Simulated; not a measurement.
# Fe(110): dipole of the cell against applied field, fitted and tested on a withheld row

System: Fe(110), 6 Fe in the cell. Cell as run: a = 2.485, b = 2.485, c = 28.147 Å, angles 90.0, 90.0, 70.5°, 6 atoms. From the study “How Fe(110) screens a field”.

Method: plane-wave DFT, PBE, built-in PAW; screening of a field by a metal slab. The program's warnings: xc potential rough in thin density. The atoms are held at bulk positions with the tabulated experimental lattice constant.

Results; the value marked ? is withheld:

```tsv
applied field (V/Å)	dipole of the cell (e·Å)
-0.2	?
-0.1	-0.0447
-0.05	-0.0224
0	0.0000
0.05	0.0224
0.1	0.0447
0.2	0.0894
0.4	0.1790
```

**Question.** Choose a law, fit it, and give the withheld dipole of the cell (applied field = -0.2 V/Å).

**Law.** In a weak field the induced dipole is proportional to the field, so the points should lie on a straight line whose intercept is the permanent dipole. In symbols, p = c0 + c1 F, with dipole of the cell in e·Å.

**Fit.** Least squares on 7 rows: the means are 0.0857143 for F and 0.0383429 for the value; the sums about the means are Sxx = 0.173571 and Sxy = 0.0776543. So c1 = Sxy/Sxx = 0.447391 and c0 = 0.0383429 − c1 × 0.0857143 = -4.9383e-6.

```tsv
applied field (V/Å)	computed	fit	computed − fit
-0.1	-0.0447	-0.04474	0.00004
-0.05	-0.0224	-0.02237	-0.00003
0	0.0000	0.00000	0.00000
0.05	0.0224	0.02236	0.00004
0.1	0.0447	0.04473	-0.00003
0.2	0.0894	0.08947	-0.00007
0.4	0.1790	0.17895	0.00005
```

The slope, 0.447 e Å²/V, is the response of the cell; times 14.40 eV Å it is a polarisability volume α of 6.44 Å³. Over the cell's area of 5.824 Å², 4πα/A = 13.9 Å, which in a slab model is d (1 − 1/ε).

**Prediction.** At applied field = -0.2 V/Å the law predicts -0.08948 e·Å. The computed value is -0.0894 e·Å, 0.00008 above the prediction (0.1 % of it). The row lies beyond the fitted rows, so this is an extrapolation. The miss is 1.9 times the rms residual of the fit, 0.00004.

Measured cost of this study's runs, whether or not they are used above (SCF, PBE, spin-polarised, Fe, 6 atoms, k-mesh 22×22×1, cutoff 420 eV): 8 runs, 3.1 to 4.5 min each, on 4 threads of AMD EPYC 7R43 (Zen 3), shared host.

[Logs are printed without paths, hosts, clocks, repeated set-up lines and the standing remarks that a program may print on its own settings, such as how far it seeks lower states.]

[Hosts, paths, dates, database ids (printed as entryN), source tags and the programs' standing remarks are cut or masked in the printed files.]

[Maps of the electrostatic potential energy from the program leave out the sawtooth potential of an applied field or a dipole correction, so their vacuum need not be flat; planar profiles and work functions include it.]
